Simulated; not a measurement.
# A thicker film of AlN (10-10) from four thinner ones

In a field along its normal an insulating film takes a dipole p. Written as a length, p/(ε₀AE), it should grow by 1 − 1/ε for each ångström added.

**Method.** Plane waves with PAW datasets (the program's set soft_2), PBEsol; wurtzite films relaxed at a bulk in-plane lattice constant near the measured one, then held in weak fields of both signs with a dipole correction (A is the cell's area, E the outer field).

| run | distance between the outer atoms (Å) | p/(ε₀AE) (Å) |
| --- | --- | --- |
| 3 units | 6.212 | 7.234 |
| 4 units | 8.911 | 9.331 |
| 5 units | 11.610 | 11.427 |
| 6 units | 14.309 | 13.524 |
| 8 units | 19.704 | ? |

Q: Estimate the withheld value from the rows shown.

A least-squares line through the 4 rows shown has slope 0.7768 and intercept 2.4086; no row lies more than 0.001 Å off it. That slope means ε = 1/(1 − 0.7768) = 4.48. At 19.704 it gives 0.7768 × 19.704 + 2.4086 = 17.715 Å, beyond the rows fitted. Rounding and scatter of the rows alone allow about ±0.002 Å there.

The run itself gives 17.720 Å: a miss of +0.005 Å, or 0.0 % of the value. The length is met to within 1 %, though ε is more sensitive than the length: the two thickest films give ε = 4.50.

Caveats: This is the electronic response alone. A unit is one step of the cut along the normal (a plane, a pair of planes or a cell), and the layers relax along it, away from their bulk spacing where the functional's lattice constant differs from the one held.

Wall times in the study that this comes from, which may hold more runs than are used here (PBEsol, AlN, k-mesh 8×6×1, cutoff 420 eV), all on 4 threads of Arm Neoverse V1, shared host:

| run | atoms | runs | wall time |
| --- | --- | --- | --- |
| relaxation of atoms | 12 | 3 | 25 to 44 s each |
| SCF | 12 | 3 | 11 to 12 s each |
| relaxation of atoms | 16 | 1 | 71 s |
| SCF | 16 | 3 | 18 to 20 s each |
| relaxation of atoms | 20 | 3 | 62 s to 1.7 min each |
| SCF | 20 | 3 | 26 to 31 s each |
| relaxation of atoms | 24 | 3 | 93 s to 2.5 min each |
| SCF | 24 | 3 | 39 to 46 s each |
| relaxation of atoms | 32 | 1 | 4.4 min |
| SCF and DOS | 32 | 1 | 76 s |
| SCF | 32 | 2 | 80 s each |
